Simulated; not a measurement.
### GaAgMo in the AlB2 type: lattice stability ahead of a resistivity run

Symmetry: P-6m2, No. 187, hexagonal system. Conventional cell: a = 4.458 Å, b = 4.458 Å, c = 2.818 Å, α = 90.00°, β = 90.00°, γ = 120.00°. Mo has 2 Mo at 2.82 Å and 6 Ga at 2.93 Å and 6 Ag at 2.93 Å nearest. Ga has 3 Ag at 2.57 Å and 2 Ga at 2.82 Å and 6 Mo at 2.93 Å nearest. Nearest to Ag lie 3 Ga at 2.57 Å and 2 Ag at 2.82 Å and 6 Mo at 2.93 Å. Farther neighbours are not listed.

```xyz
3
Lattice="4.4577 0.0000 0.0000 -2.2288 3.8604 0.0000 0.0000 0.0000 2.8175" Properties=species:S:1:pos:R:3 pbc="T T T"
Mo    0.0000    0.0000    0.0000
Ga    0.0000    2.5736    1.4088
Ag    2.2288    1.2868    1.4088
```

```
method                                              : DFT PBE, scalar-relativistic, plane waves, PAW
program                                             : unnamed code
settings of one run                                 : cutoff 420 eV, 6×6×8 k-mesh, Methfessel-Paxton occupations, smearing width 0.2 eV, 3×3×2 q-mesh
cost                                                : 7 runs, 6.2 min in all on 4 threads of Arm Neoverse V1, shared host (the runs of this entry)
notes                                               : The structure was built from a prototype and need not be the compound’s stable phase. The program’s warnings: phonon interpolation lacks quadrupole term and vibrations at or below zero. The structure is a hand-built model. The structure was built by hand as an ordered model, and its stability against other phases was not tested.
phonon run of the rows without a label of their own : PBE, q 3×3×2, k 6×6×8
softest mode on the q mesh                          : -129 cm⁻¹ at q = (0, 0, 0.5)
highest frequency, solved or plainly interpolated   : 231 cm⁻¹
```

The lattice is dynamically unstable at this level: a mode at q = (0, 0, 0.5) is imaginary, 129i cm⁻¹, so no harmonic coupling constant or resistivity is defined for this structure. These meshes are coarse, and single modes of a metal can move by tens of cm⁻¹ with the k mesh. The phonon runs are not spin-polarised.

[Logs are printed without paths, hosts, clocks, repeated set-up lines and the standing remarks that a program may print on its own settings, such as how far it seeks lower states.]

[Hosts, paths, dates, database ids (printed as entryN), source tags and the programs' standing remarks are cut or masked in the printed files.]
